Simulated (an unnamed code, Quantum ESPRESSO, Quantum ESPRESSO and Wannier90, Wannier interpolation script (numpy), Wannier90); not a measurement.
# Spin Hall response of honeycomb GaAs sheet capped with I on both sides

How well does honeycomb GaAs sheet capped with I on both sides turn a charge current into a spin current?

Main program and level: Quantum ESPRESSO and Wannier90; PBE, plane waves, spinors with spin–orbit coupling; Wannier interpolation.

## 1. Set-up

The cell holds 4 atoms: 1 Ga, 1 As and 2 I. Its edges and angles: a = 4.245 Å, b = 4.245 Å, c = 18.790 Å, α = 90.0°, β = 90.0°, γ = 120.0°. own sheet built from covalent radii, 13 A of vacuum; start for a relaxation. Vacuum lies along c.

 

## 2. Coarse relaxation

The built sheet is only a guess, so atoms and in-plane cell are relaxed first, cheaply: no spin–orbit coupling and a coarse mesh. The height of the cell is held.

input.yaml

```yaml
crystal:
  lattice:
    - [4.244949, 0.0, 0.0]
    - [-2.122474, 3.676234, 0.0]
    - [0.0, 0.0, 18.79]
  atoms:
    - { symbol: Ga, position: [0.33333333, 0.66666667, 0.51556679] }
    - { symbol: As, position: [0.66666667, 0.33333333, 0.48363491] }
    - { symbol: I, position: [0.33333333, 0.66666667, 0.65447046] }
    - { symbol: I, position: [0.66666667, 0.33333333, 0.34632783] }
kpoints:
  mp_grid: { grid: [5, 5, 1] }
scf:
  occupations: { method: fermi_dirac, width: 0.05 }
  max_iter: 100
  lower_state_search: "off"
hamiltonian:
  xc: pbe
  pseudopotentials: { kind: paw, paw: { folder: soft_1 } }
relax:
  adjacent_minimum: "off"
  f_tol: 0.05
  max_steps: 40
  cell: { fix: [c, alpha, beta] }
```

Run with:

```bash
$ dft run input.yaml --threads 4 --pin off --max-ram 10240MiB --backend cpu --events-out ev --progress --plain --runs-dir out
```

Numbers of over 12 decimals in the logs are rounded to 6 here.

Log:

```text
Engine: dft, aarch64-unknown-linux-gnu
Pseudopotentials: kind: paw
Pseudopotential: Ga, paw, valence charge 13, recommended cutoff 420 eV (normal), soft_1/Ga.paw
Pseudopotential: As, paw, valence charge 15, recommended cutoff 420 eV (normal), soft_1/As.paw
Pseudopotential: I, paw, valence charge 17, recommended cutoff 420 eV (normal), soft_1/I.paw
Functional definition: PBE
[...]
cell:  # Å, volume = 300.0942 Å³
    - [4.294377, -2.9203641017645625e-7, 0]
    - [-2.147188, 3.719039, 0]
    - [0, 0, 18.79]
  atoms:
    - { symbol: Ga, position: [0.333333, 0.666667, 0.518878] }
    - { symbol: As, position: [0.666667, 0.333333, 0.481924] }
    - { symbol: I, position: [0.333333, 0.666667, 0.654098] }
    - { symbol: I, position: [0.666667, 0.333333, 0.345100] }
[key lines of the parts left out:]
SCF converged after 7 iterations
Free energy (F): -23666.135335 eV
Fermi energy:    -0.270974 eV
P = ⅓ Tr σ = 0.0133 GPa (0.133 kbar)
```

Elapsed: 7.1 s, on 4 threads of Arm Neoverse V2, shared host; peak memory 0.6 GiB; 25 s of CPU time.

Relaxation path:

```
step  energy less that of the first step (eV)  largest force component (eV/Å)  pressure (GPa)  volume (Å³)
   1                                   0.0000                          0.7777            0.19       293.23
   2                                  -0.0377                          0.1575           -0.01       295.97
   3                                  -0.0420                          0.1065            0.10       299.36
   4                                  -0.0429                          0.0117            0.01       300.09
  5*                                  -0.0432                          0.0119            0.01       300.09
```

Relaxation steps marked * repeat the geometry before them on a plane-wave basis chosen anew for their cell, so energy and pressure can jump there.

The run keeps the 6 symmetry operations that it works with, so distortions that break them were not tested.

```csv
cell as run,before,after,change
a (Å),4.245,4.294,+1.2 %
b (Å),4.245,4.294,+1.2 %
```

The atoms that moved most (Å, along periodic axes as changes of fractional coordinates times the final cell, across vacuum about the mean position):

```
atom     dx     dy      dz  length
 Ga1  0.000  0.000   0.062   0.062
 As2  0.000  0.000  -0.032   0.032
  I4  0.000  0.000  -0.023   0.023
  I3  0.000  0.000  -0.007   0.007
```

Final coordinates:

```cif
data_structure
_symmetry_space_group_name_H-M 'P 1'
_symmetry_Int_Tables_number 1
_cell_length_a 4.2944
_cell_length_b 4.2944
_cell_length_c 18.7900
_cell_angle_alpha 90.000
_cell_angle_beta 90.000
_cell_angle_gamma 120.000
_cell_volume 300.09
loop_
_atom_site_label
_atom_site_type_symbol
_atom_site_fract_x
_atom_site_fract_y
_atom_site_fract_z
_atom_site_occupancy
Ga1 Ga 0.33333 0.66667 0.51888 1
As2 As 0.66667 0.33333 0.48192 1
I3 I 0.33333 0.66667 0.65410 1
I4 I 0.66667 0.33333 0.34510 1
```

## 3. Relaxation

A finer mesh and a tighter force limit carry the relaxation on; a new start also renews the basis for the changed cell.

input.yaml, the sections that differ from step 2:

```yaml
crystal:
  lattice:
    - [4.2943765257, -2.92e-07, 0.0]
    - [-2.1471880099, 3.7190393107, 0.0]
    - [0.0, 0.0, 18.79]
  atoms:
    - { symbol: Ga, position: [0.3333333333, 0.6666666667, 0.5188777852] }
    - { symbol: As, position: [0.6666666667, 0.3333333333, 0.4819237149] }
    - { symbol: I, position: [0.3333333333, 0.6666666667, 0.6540981728] }
    - { symbol: I, position: [0.6666666667, 0.3333333333, 0.3451003171] }
kpoints:
  mp_grid: { grid: [7, 7, 1] }
relax:
  adjacent_minimum: "off"
  f_tol: 0.01
  max_steps: 60
  cell: { fix: [c, alpha, beta] }
# scf, hamiltonian: as in step 2
```

Log:

```text
[...]
Crystal: 4 atoms, lattice volume = 300.094 Å³
Basis set: ecut = 420 eV, 5853 PW (Γ), exchange–correlation on 60×60×256 points (8 copies of the dense FFT grid, shifted against one another)
Bands: 38, of which v1, the nominal top of the filled ones, is band 31 counted from 1 (30 counted from 0)
Symmetry: 6 space group operations
[...]
k-points: 8 of 49 (time reversal used)
[...]
--- Relaxed structure (5 steps of the walk, 5 accepted, 1 SCFs on fresh bases) ---
[...]
cell:  # Å, volume = 298.7591 Å³
    - [4.284813, -2.913903969789547e-7, 0]
    - [-2.142406, 3.710757, 0]
    - [0, 0, 18.79]
  atoms:
    - { symbol: Ga, position: [0.333333, 0.666667, 0.519509] }
    - { symbol: As, position: [0.666667, 0.333333, 0.481474] }
    - { symbol: I, position: [0.333333, 0.666667, 0.654339] }
    - { symbol: I, position: [0.666667, 0.333333, 0.344678] }
[key lines of the parts left out:]
SCF converged after 7 iterations
Free energy (F): -23666.149486 eV
Fermi energy:    -0.205805 eV
P = ⅓ Tr σ = -0.0049 GPa (-0.049 kbar)
```

Run time: 12 s. Hardware: 4 threads; peak memory 0.64 GiB; 42 s of CPU time.

Relaxation path:

```csv
step,energy less that of the first step (eV),largest force component (eV/Å),pressure (GPa),volume (Å³)
1,0.0000,0.1055,-0.03,300.09
2,-0.0002,0.0565,-0.06,298.45
3,-0.0010,0.0341,0.00,298.93
4,-0.0010,0.0247,0.00,298.89
5,-0.0011,0.0035,0.00,298.76
6*,-0.0010,0.0035,0.00,298.76
```

Relaxation steps marked * repeat the geometry before them on a plane-wave basis chosen anew for their cell, so energy and pressure can jump there.

The run keeps the 6 symmetry operations that it works with, so distortions that break them were not tested.

| cell as run | before | after | change |
| --- | --- | --- | --- |
| a (Å) | 4.294 | 4.285 | -0.2 % |
| b (Å) | 4.294 | 4.285 | -0.2 % |

The atoms that moved most (Å, along periodic axes as changes of fractional coordinates times the final cell, across vacuum about the mean position):

```
atom     dx     dy      dz  length
 Ga1  0.000  0.000   0.012   0.012
 As2  0.000  0.000  -0.008   0.008
  I4  0.000  0.000  -0.008   0.008
```

Final coordinates:

```cif
data_structure
_symmetry_space_group_name_H-M 'P 1'
_symmetry_Int_Tables_number 1
_cell_length_a 4.2848
_cell_length_b 4.2848
_cell_length_c 18.7900
_cell_angle_alpha 90.000
_cell_angle_beta 90.000
_cell_angle_gamma 120.000
_cell_volume 298.76
loop_
_atom_site_label
_atom_site_type_symbol
_atom_site_fract_x
_atom_site_fract_y
_atom_site_fract_z
_atom_site_occupancy
Ga1 Ga 0.33333 0.66667 0.51951 1
As2 As 0.66667 0.33333 0.48147 1
I3 I 0.33333 0.66667 0.65434 1
I4 I 0.66667 0.33333 0.34468 1
```

The relaxations use PAW potentials, the runs below norm-conserving ones.

## 4. The state with spin–orbit coupling

A spin Hall current needs spin–orbit coupling here, so the states are spinors from the start. The run fixes the density and the energy scale for the windows of the Wannier step.

scf.in

```
&control
  calculation = 'scf', prefix = 'w', outdir = './tmp', pseudo_dir = './pseudo'
/
&system
  ibrav = 0, nat = 4, ntyp = 3
  ecutwfc = 57
  occupations = 'smearing', smearing = 'fd', degauss = 0.003675
  nbnd = 55
  noncolin = .true., lspinorb = .true.
/
&electrons
  conv_thr = 1e-09, mixing_beta = 0.4, mixing_mode = 'TF', electron_maxstep = 100
/
CELL_PARAMETERS angstrom
 4.28481326 -0.00000029 -0.00000000
 -2.14240638 3.71075728 0.00000000
 -0.00000000 0.00000000 18.79000000
ATOMIC_SPECIES
 Ga 1.0 Ga.upf
 As 1.0 As.upf
 I 1.0 I.upf
ATOMIC_POSITIONS crystal
 Ga 0.33333333 0.66666667 0.51950895
 As 0.66666667 0.33333333 0.48147375
 I 0.33333333 0.66666667 0.65433948
 I 0.66666667 0.33333333 0.34467782
K_POINTS automatic
 6 6 1 0 0 0
```

Run with:

```bash
$ OMP_NUM_THREADS=1 mpirun -n 4 pw.x -nk 4 -in scf.in > scf.out
```

Log:

```text
[excerpt: banner, timings and solver notes left out]
Program PWSCF v.7.5 starts
     bravais-lattice index     =            0
     lattice parameter (alat)  =       8.0971  a.u.
     unit-cell volume          =    2016.1267 (a.u.)^3
     number of atoms/cell      =            4
     number of atomic types    =            3
     number of electrons       =        42.00
     number of Kohn-Sham states=           55
     kinetic-energy cutoff     =      57.0000  Ry
     charge density cutoff     =     228.0000  Ry
     scf convergence threshold =      1.0E-09
     mixing beta               =       0.4000
     number of iterations used =            8  TF        mixing
     Exchange-correlation= PBE
                           (   1   4   3   4   0   0   0)
     Non magnetic calculation with spin-orbit
     celldm(1)=   8.097124  celldm(2)=   0.000000  celldm(3)=   0.000000
     celldm(4)=   0.000000  celldm(5)=   0.000000  celldm(6)=   0.000000
     crystal axes: (cart. coord. in units of alat)
               a(1) = (   1.000000  -0.000000  -0.000000 )
               a(2) = (  -0.500000   0.866025   0.000000 )
               a(3) = (  -0.000000   0.000000   4.385255 )
     reciprocal axes: (cart. coord. in units 2 pi/alat)
               b(1) = (  1.000000  0.577350  0.000000 )
               b(2) = (  0.000000  1.154701  0.000000 )
               b(3) = (  0.000000  0.000000  0.228037 )
     PseudoPot. # 1 for Ga read from file:
     ./pseudo/Ga.upf
     Pseudo is Norm-conserving + core correction, Zval = 13.0
     Generated using ONCVPSP code by D. R. Hamann
     PseudoPot. # 2 for As read from file:
     ./pseudo/As.upf
     Pseudo is Norm-conserving + core correction, Zval = 15.0
     Generated using ONCVPSP code by D. R. Hamann
     PseudoPot. # 3 for I  read from file:
     ./pseudo/I.upf
     Pseudo is Norm-conserving + core correction, Zval =  7.0
     Generated using ONCVPSP code by D. R. Hamann
     atomic species   valence    mass     pseudopotential
     Ga               13.00     1.00000     Ga( 1.00)
     As               15.00     1.00000     As( 1.00)
     I                 7.00     1.00000     I ( 1.00)
      6 Sym. Ops. (no inversion) found
   Cartesian axes
     site n.     atom                  positions (alat units)
         1        Ga     tau(   1) = (   0.0000000   0.5773503   2.2781794  )
[... cut ...]
   -36.6114 -36.6114 -15.9849 -15.9708 -15.9607 -15.9511 -15.5529 -15.5275
   -15.5051 -15.4982 -15.4784 -15.4762 -13.6060 -13.6045 -12.5421 -12.5418
   -11.1438 -11.1435  -6.2943  -6.2789  -4.4921  -4.4276  -3.6778  -3.5379
    -3.3041  -3.1378  -2.4548  -2.3897  -2.2761  -2.1570  -1.5850  -1.5176
    -1.1446  -1.0909   0.9262   1.0166   1.5776   1.6981   3.0008   3.0494
     3.8290   3.8386   4.7647   4.7931   4.9264   4.9622   5.3865
          k = 0.1667 0.4811 0.0000 ( 14656 PWs)   bands (ev):
   -37.4836 -37.4835 -37.3660 -37.3659 -36.7651 -36.7651 -36.7084 -36.7084
   -36.6095 -36.6095 -15.9828 -15.9720 -15.9655 -15.9461 -15.5547 -15.5280
   -15.5055 -15.4979 -15.4802 -15.4770 -13.4453 -13.4437 -12.4018 -12.4015
   -10.8688 -10.8685  -6.9319  -6.9038  -4.5859  -4.5562  -4.1028  -3.9535
    -3.6640  -3.4260  -2.8449  -2.7990  -2.6217  -2.5110  -1.9408  -1.9185
    -1.4987  -1.4503   1.0681   1.1317   1.8447   1.9369   3.2164   3.2437
     4.4856   4.4940   5.0893   5.1079   5.6810   5.7270   6.0909
          k = 0.3333 0.5774 0.0000 ( 14688 PWs)   bands (ev):
   -37.4907 -37.4907 -37.3717 -37.3716 -36.7708 -36.7708 -36.7175 -36.7174
   -36.6133 -36.6132 -15.9841 -15.9779 -15.9703 -15.9433 -15.5623 -15.5275
   -15.5088 -15.5001 -15.4829 -15.4809 -13.3919 -13.3899 -12.3539 -12.3536
   -10.7593 -10.7589  -7.0820  -7.0369  -4.6083  -4.4815  -4.4654  -4.4136
    -3.6886  -3.4836  -2.8885  -2.7518  -2.7210  -2.4144  -2.2417  -2.1332
    -1.9906  -1.9231   1.2009   1.2495   2.5770   2.6833   4.0167   4.0249
     4.2807   4.3687   4.8866   4.9838   5.9732   6.0196   6.3640
     the Fermi energy is    -0.4805 ev
!    total energy              =    -416.50217538 Ry
     estimated scf accuracy    <          7.0E-10 Ry
     smearing contrib. (-TS)   =      -0.00013462 Ry
     internal energy E=F+TS    =    -416.50204075 Ry
     The total energy is F=E-TS. E is the sum of the following terms:
     one-electron contribution =   -1309.36163830 Ry
     hartree contribution      =     666.45986583 Ry
     xc contribution           =    -104.94595938 Ry
     ewald contribution        =     331.34569110 Ry
     convergence has been achieved in  32 iterations
     XML data file, charge density, pseudopotentials, collected wavefunctions
     Called by init_run:
     Called by electrons:
     Called by c_bands:
     Called by *egterg:
     Called by h_psi:
     General routines
     Parallel routines
=------------------------------------------------------------------------------=
   JOB DONE.
=------------------------------------------------------------------------------=
=------------------------------------------------------------------------------=
   JOB DONE.
=------------------------------------------------------------------------------=
```

Hardware: 4 MPI ranks.

Numbers from this step:

- Fermi energy: -0.4805 eV

The run, held to time reversal, converged; its Fermi energy lies at -0.48 eV on this program's zero.

## 5. Reference path

A path that lies mostly off the mesh serves as the test of the interpolation.

bands.in

```
&control
  calculation = 'bands', prefix = 'w', outdir = './tmp', pseudo_dir = './pseudo', verbosity = 'low'
/
&system
  ibrav = 0, nat = 4, ntyp = 3
  ecutwfc = 57
  occupations = 'smearing', smearing = 'fd', degauss = 0.003675
  nbnd = 55
  noncolin = .true., lspinorb = .true.
/
&electrons
  conv_thr = 1e-09, mixing_beta = 0.4, mixing_mode = 'TF', electron_maxstep = 100, diago_full_acc = .true.
/
CELL_PARAMETERS angstrom
 4.28481326 -0.00000029 -0.00000000
 -2.14240638 3.71075728 0.00000000
 -0.00000000 0.00000000 18.79000000
ATOMIC_SPECIES
 Ga 1.0 Ga.upf
 As 1.0 As.upf
 I 1.0 I.upf
ATOMIC_POSITIONS crystal
 Ga 0.33333333 0.66666667 0.51950895
 As 0.66666667 0.33333333 0.48147375
 I 0.33333333 0.66666667 0.65433948
 I 0.66666667 0.33333333 0.34467782
K_POINTS crystal_b
4
 0.00000000 0.00000000 0.00000000 10
 0.50000000 0.00000000 -0.00000000 10
 0.33333333 0.33333333 -0.00000000 10
 0.00000000 0.00000000 0.00000000 10
```

Run with:

```bash
$ OMP_NUM_THREADS=1 mpirun -n 4 pw.x -nk 4 -in bands.in > bands.out
```

Log:

```text
[excerpt: banner, timings and solver notes left out]
[banner, memory and clock lines left out]
     bravais-lattice index     =            0
     lattice parameter (alat)  =       8.0971  a.u.
     unit-cell volume          =    2016.1267 (a.u.)^3
     number of atoms/cell      =            4
     number of atomic types    =            3
     number of electrons       =        42.00
     number of Kohn-Sham states=           55
     kinetic-energy cutoff     =      57.0000  Ry
     charge density cutoff     =     228.0000  Ry
     Exchange-correlation= PBE
[...]
-37.4855 -37.4855 -37.3829 -37.3829 -36.7680 -36.7680 -36.7134 -36.7134
   -36.6326 -36.6326 -15.9789 -15.9789 -15.9619 -15.9619 -15.5399 -15.5399
   -15.5080 -15.5080 -15.4763 -15.4763 -13.8587 -13.8587 -12.7542 -12.7542
   -11.4787 -11.4787  -5.8361  -5.8361  -3.6053  -3.6053  -2.6243  -2.6243
    -2.2726  -2.2726  -1.6741  -1.6741  -0.9970  -0.9970  -0.8990  -0.8990
    -0.8116  -0.8116  -0.3534  -0.3534   0.8211   0.8211   3.1498   3.1498
     3.2945   3.2945   3.6592   3.6592   3.9751   3.9751   4.6682
     XML data file, pseudopotentials, collected wavefunctions
```

Hardware: 4 MPI ranks.

## 6. Non-self-consistent run

This interface needs every point of a uniform mesh, without symmetry, and many empty states for the outer window.

nscf.in

```
&control
  calculation = 'nscf', prefix = 'w', outdir = './tmp', pseudo_dir = './pseudo', verbosity = 'low'
/
&system
  ibrav = 0, nat = 4, ntyp = 3
  ecutwfc = 57
  occupations = 'smearing', smearing = 'fd', degauss = 0.003675
  nbnd = 127
  noncolin = .true., lspinorb = .true.
  nosym = .true., noinv = .true.
/
&electrons
  conv_thr = 1e-09, mixing_beta = 0.4, mixing_mode = 'TF', electron_maxstep = 100, diago_full_acc = .true.
/
CELL_PARAMETERS angstrom
 4.28481326 -0.00000029 -0.00000000
 -2.14240638 3.71075728 0.00000000
 -0.00000000 0.00000000 18.79000000
ATOMIC_SPECIES
 Ga 1.0 Ga.upf
 As 1.0 As.upf
 I 1.0 I.upf
ATOMIC_POSITIONS crystal
 Ga 0.33333333 0.66666667 0.51950895
 As 0.66666667 0.33333333 0.48147375
 I 0.33333333 0.66666667 0.65433948
 I 0.66666667 0.33333333 0.34467782
K_POINTS crystal
16
 0.0000000000 0.0000000000 0.0000000000 0.06250000
 0.0000000000 0.2500000000 0.0000000000 0.06250000
 0.0000000000 0.5000000000 0.0000000000 0.06250000
 ... (the rest of the uniform mesh)
```

Run with:

```bash
$ OMP_NUM_THREADS=1 mpirun -n 4 pw.x -nk 4 -in nscf.in > nscf.out
```

Log:

```text
[excerpt: banner, timings and solver notes left out]
[banner, memory and clock lines left out]
     bravais-lattice index     =            0
     lattice parameter (alat)  =       8.0971  a.u.
     unit-cell volume          =    2016.1267 (a.u.)^3
     number of atoms/cell      =            4
     number of atomic types    =            3
     number of electrons       =        42.00
     number of Kohn-Sham states=          127
     kinetic-energy cutoff     =      57.0000  Ry
     charge density cutoff     =     228.0000  Ry
[...]
10.8861  10.8953  11.3803  11.4001  11.5854  11.6006  12.2809  12.2889
    12.5706  12.5915  12.8939  12.9391  12.9764  13.0126  13.4553  13.4904
    13.5792  13.5997  13.7464  13.8068  13.8973  13.9365  14.5161  14.5222
    14.7032  14.7106  14.8191  14.8263  15.1834  15.1928  15.2097  15.2228
    15.6059  15.6350  15.7641  15.7835  16.0081  16.0169  16.6674
     the Fermi energy is    -0.5490 ev
     (compare with:    -0.4805 eV, computed in scf)
     XML data file, pseudopotentials, collected wavefunctions
```

Hardware: 4 MPI ranks.

## 7. Overlaps, projections and spin matrices

Overlaps between neighbouring points give spreads and the position operator; the spin matrices serve the spin current.

pw2wan.in

```
&inputpp
  outdir = './tmp', prefix = 'w', seedname = 'w'
  write_mmn = .true., write_amn = .true., write_spn = .true., spn_formatted = .true.
/
```

Run with:

```bash
$ OMP_NUM_THREADS=1 mpirun -n 4 pw2wannier90.x -in pw2wan.in > pw2wannier90.out
```

Log:

```text
[excerpt: banner, timings and solver notes left out]
[banner, memory and clock lines left out]
     Reading nscf_save data
     ./tmp/w.save/
     IMPORTANT: XC functional enforced from input :
     Exchange-correlation= PBE
                           (   1   4   3   4   0   0   0)
     Any further DFT definition will be discarded
     Please, verify this is what you really want
     Reading collected, re-writing distributed wavefunctions
      Spin CASE ( non-collinear )
  Wannier mode is: standalone
  -----------------
  *** Reading nnkp
  -----------------
[...]
-0.000005    0.577353    2.278184  1  1  1    1.000000
[... cut ...]
  *** Compute  A projections
  Number of local k points =       16
  AMN calculated
  ---------------
  *** Compute  M
  ---------------
  Number of local k points =       16
  MMN calculated
  ------------------
  *** Compute  Spin
  ------------------
  Number of local k points =       16
  SPIN calculated
  *** Orbital terms are not computed
  *** SHC terms are not computed
  ----------------
  *** Write bands
  ----------------
  *** Plot info is not printed
  *** Parity info is not printed
  ------------
  *** Stop pp
  ------------
     Internal routines:
     Internal routines:
```

(Part 1 of 3 ends here.)

[Logs and program files are shortened in this print: banners, set-up blocks, solver, clock and traceback lines can be left out without a mark of their own.]

[Logs are printed without paths, hosts, clocks, repeated set-up lines and the standing remarks that a program may print on its own settings, such as how far it seeks lower states.]

[Hosts, paths, dates, database ids (printed as entryN), source tags and the programs' standing remarks are cut or masked in the printed files.]

[Where a cell is said to come from a database of computed structures, the database is the Materials Project.]

[Lattice constants of own cells that a recipe calls measured were typed without a cited source.]
